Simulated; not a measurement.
Records of electronic-structure calculations.

**How much does Cr in Cu(111), 2x2 scatter?**

The cell holds 44 atoms: 43 Cu and 1 Cr. Its edges and angles: a = 5.112 Å, b = 5.112 Å, c = 23.005 Å, α = 86.8°, β = 93.2°, γ = 120.0°. It derives from Cu. Regions: lead, 24 atoms (24 Cu); scattering region, 20 atoms (19 Cu and 1 Cr). The structure is stacked along c, and the current runs across the ab planes.

| Quantity | Value |
| --- | --- |
| method | plane-wave DFT, PBE, PAW files, collinear spin; ballistic transport by layer matching (Landauer), zero bias; PAW set soft_1 (and 1 further level or step) |
| program | unnamed code |
| settings of one run | cutoff 420 eV, 5×5×1 k-mesh, Fermi-Dirac occupations, smearing width 0.1 eV, face Cu(111), defect Cr, site substitutional, lateral cell 2x2, PAW set soft 1, starting moments on Cr, summing to 2.5 μB |
| cost | 1 run, 26 min in all on 4 threads of Arm Neoverse N1, shared host (the runs of this entry) |
| notes | The run is spin-polarised, with a total moment of 3.73 μB a cell (absolute 4.34). One magnetic start was tried, and the two spins conduct in parallel without mixing. |
| share of channels that pass, rigid | 0.790 |
| area resistance, rigid | 0.246 fΩ m² |
| resistivity per at.% from the area resistance, times 3/4, rigid | 3.54 µΩ cm |

The plane of defects adds 0.25 fΩ m². Scaled to one atomic per cent that is 4.7 µΩ cm as it stands and 3.5 with the factor 3/4 for isotropic scattering on a spherical Fermi surface; with the reflection in place of the resistance taken as linear in the density it would be 2.8. These are rough estimates of the dilute value, not bounds. One Cr in each 2x2 cell reflects 21 % of the lead's channels.

[Hosts, paths, dates, database ids (printed as entryN), source tags and the programs' standing remarks are cut or masked in the printed files.]
